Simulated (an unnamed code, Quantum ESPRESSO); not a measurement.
**GaP (001), zinc blende: biaxial strain and the free axis**

A thin film takes the in-plane lattice of its substrate and is free along the normal. How do the free axis and the stress follow the misfit? The strained cell has c along the film normal; unstrained it is a = 3.8463 Å, b = 3.8463 Å, c = 5.4395 Å, α = 90.00°, β = 90.00°, γ = 90.00°, with 4 atoms.

Calculated with Quantum ESPRESSO 7.5, PBEsol, PseudoDojo 0.4.1 norm-conserving potentials, cutoff 1170 eV, Fermi–Dirac smearing 0.02 eV, k-mesh 7×7×5, no spin polarisation, no spin-orbit coupling.

Relaxed positions at 0 %:

```
atom       x       y       z
  Ga  0.0000  0.0000  0.0000
  Ga  0.5000  0.5000  0.5000
   P  0.5000  0.0000  0.7500
   P  0.0000  0.5000  0.2500
```

| ε∥ (%) | a (Å) | c (Å) | ε⊥ (%) | σ (GPa, tension positive) |
| --- | --- | --- | --- | --- |
| −3 | 3.7309 | 5.5810 | 2.601 | −4.73 |
| −2 | 3.7694 | 5.5338 | 1.732 | −3.07 |
| −1 | 3.8079 | 5.4860 | 0.855 | −1.51 |
| 0 | 3.8463 | 5.4380 | −0.029 | −0.05 |
| 1 | 3.8848 | 5.3889 | −0.930 | 1.31 |
| 3 | 3.9617 | 5.2888 | −2.772 | 3.77 |

**Question.** Fit both responses and give the free strain and the stress at +2 %, a row left out above.

Least squares with y = y0 + y1 ε + y2 ε² (ε in %) gives ε⊥ = −0.031 + (−0.8950) ε + (−0.0061) ε² and σ = −0.05 + (1.416) ε + (−0.048) ε² GPa. The linear terms put the ratio of free to applied strain at −0.895 and the biaxial modulus at 142 GPa.

At +2 % the free strain comes out as −1.845 %. The run itself gives −1.843 %, so the estimate misses by 0.002 %; the fitted rows themselves lie up to 0.003 % off the law.

The stress comes out as 2.59 GPa. The run itself gives 2.58 GPa, so the estimate misses by 0.01 GPa, a rounding's worth.

For a cubic crystal strained in (001), ε⊥/ε∥ = −R with R = 2C12/C11, the modulus is C11 + C12 − 2C12²/C11 = C11(1 + R/2 − R²/2), so C11 = 135 GPa and C12 = 61 GPa.

The negative ε² term means that the crystal stiffens in compression and softens in tension.

The same fit over all rows at other levels or in other programs gives the strain ratio = −0.894 with PBEsol (Quantum ESPRESSO, GBRV), −0.900 with LDA (Quantum ESPRESSO, GBRV) and −0.896 with PBEsol (unnamed code).

Measured cost of this study's runs, whether or not they are used above (GaP), on shared hosts:

| program | run | level | atoms | k-mesh | cutoff | hardware | runs | wall time |
| --- | --- | --- | --- | --- | --- | --- | --- | --- |
| unnamed code | cell relaxation | PBEsol | 2 | 9×9×9 | 600 eV | 8 threads of Arm Neoverse V1 | 1 | 2.8 s |
| unnamed code | cell relaxation and bands | PBEsol | 4 | 7×7×5 | 600 eV | 8 threads of Arm Neoverse V1 | 7 | 7.3 to 8.4 s each |

[Logs are printed without paths, hosts, clocks, repeated set-up lines and the standing remarks that a program may print on its own settings, such as how far it seeks lower states.]
